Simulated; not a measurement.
# The potential step between two gates: 2H-WTe2 bilayer, 2H (AA')

Two oppositely charged gates put a neutral stack in a displacement field D. The voltage between them is D/ε₀ times an electrical distance, shorter than the real one because the stack screens.

How it was computed: unnamed code, plane waves with PAW datasets (the program's set soft_2), PBE-D3(BJ); isolated slab, charged sheets 5 Å from the outer atoms behind model barriers, atoms held. Voltages count from the uncharged case.

| run | D/ε₀ (V/nm) | step in an electron's potential, upper less lower gate (eV) |
| --- | --- | --- |
| run 1 | −1.810 | −1.451 |
| run 2 | 0.000 | 0.000 |
| run 3 | 0.905 | 0.725 |
| run 4 | 1.810 | 1.451 |
| run 5 | 2.714 | 2.176 |
| run 6 | 3.619 | ? |

**Question.** What value belongs in the row marked “?”, and how far can the other rows tell?

A least-squares line through the 5 rows shown has slope 0.8017 and intercept −0.0001; no row lies more than 0.001 eV off it. The size of the slope, 0.802 nm, is the electrical distance; the sheets are 2.052 nm apart, and screening reaches beyond the outer atoms. At 3.619 it gives 0.8017 × 3.619 + (−0.0001) = 2.901 eV, beyond the rows fitted. Rounding and scatter of the rows alone allow about ±0.001 eV there.

The run itself gives 2.901 eV: a miss of 0.000 eV, or 0.0 % of the value. Screening stays linear to within 1 % over this range.

Caveats: The gates are model sheets, not atoms. Spin-orbit coupling is left out, which changes the bands of elements this heavy.

Wall times in the study that this comes from, which may hold more runs than are used here (PBE-D3(BJ), Te2W, 6 atoms, cutoff 420 eV), all on 4 threads of Arm Neoverse V1, shared host:

| run | k-mesh | runs | wall time |
| --- | --- | --- | --- |
| cell relaxation | 12×12×1 | 1 | 78 s |
| SCF, bands and DOS | 24×24×1 | 3 | 2.1 to 2.4 min each |
| SCF and bands | 24×24×1 | 3 | 2.3 to 2.5 min each |
